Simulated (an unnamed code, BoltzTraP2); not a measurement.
## Carriers in CsCuI2 (invented, alpha-NaFeO2 type): cost of one run

unnamed code; DFT PBEsol, scalar-relativistic, plane waves, PAW. The cell holds 4 atoms.

The input, input.yaml:

```yaml
crystal:
  lattice:
    - [2.1652758789, 1.2501226116, 8.3236189652]
    - [-2.1652758789, 1.2501226116, 8.3236189652]
    - [0.0, -2.5002452231, 8.3236189652]
  atoms:
    - { symbol: Cs, position: [1.0, 0.0, 0.0] }
    - { symbol: Cu, position: [0.5, 0.5, 0.5] }
    - { symbol: I, position: [0.2247605552, 0.2247605552, 0.2247605552] }
    - { symbol: I, position: [0.7752394448, 0.7752394448, 0.7752394448] }
kpoints:
  mp_grid: { grid: [9, 9, 9] }
hamiltonian:
  xc: pbesol
scf:
  occupations: { method: gaussian, width: 0.02 }
output:
  forces: true
  stress: true
  eigenvalues: true
  write_density: true
  write_potential: true
  elf: true
  volumetric_format: npy
relax:
  adjacent_minimum: "off"
  f_tol: 0.005
  max_steps: 80
  cell: { stress_tol: 0.05 }
```

Command:

```console
dft run input.yaml --threads 2 --pin off --max-ram 5120MiB --backend cpu --events-out ev --progress --plain --runs-dir out
```

The cutoff in use is 420 eV. For reference, a run of the same kind (4 atoms, 32 k-points, 38 bands and 2,679 plane waves; 58 SCF cycles) took 30 s and 0.62 GiB on the same hardware.

Q: Estimate wall time and peak memory on 2 threads of Intel Xeon 6975P-C (Granite Rapids), shared host.

A cutoff of 420 eV is a sphere of radius 10.5 Å⁻¹, so a cell of 135 Å³ holds about V·G³/6π² = 2,642 plane waves. At two electrons a band, the 62 electrons need 31 bands, and 7 more are carried. Symmetry cuts the 9×9×9 mesh from 729 to 85 points. The run has 85 k-points, 38 bands and 2,673 plane waves. Taking the work of a cycle as k-points × spins × bands × plane waves, that is 2.7 times the reference, or 79 s at the reference's 58 cycles. The run needed 33 SCF cycles over 5 ionic steps, which makes it about 45 s. One copy of the wavefunctions takes 0.13 GiB at 16 bytes a coefficient, against 0.049 GiB in the reference; grids, projectors and work arrays come on top. Measured: about 42 s, with a peak of 0.74 GiB. The estimate holds within 25 %.

[Launcher and loader lines and one remark on files are left out of these logs.]

[Logs are printed without paths, hosts, clocks, repeated set-up lines and the standing remarks that a program may print on its own settings, such as how far it seeks lower states.]

[Hosts, paths, dates, database ids (printed as entryN), source tags and the programs' standing remarks are cut or masked in the printed files.]
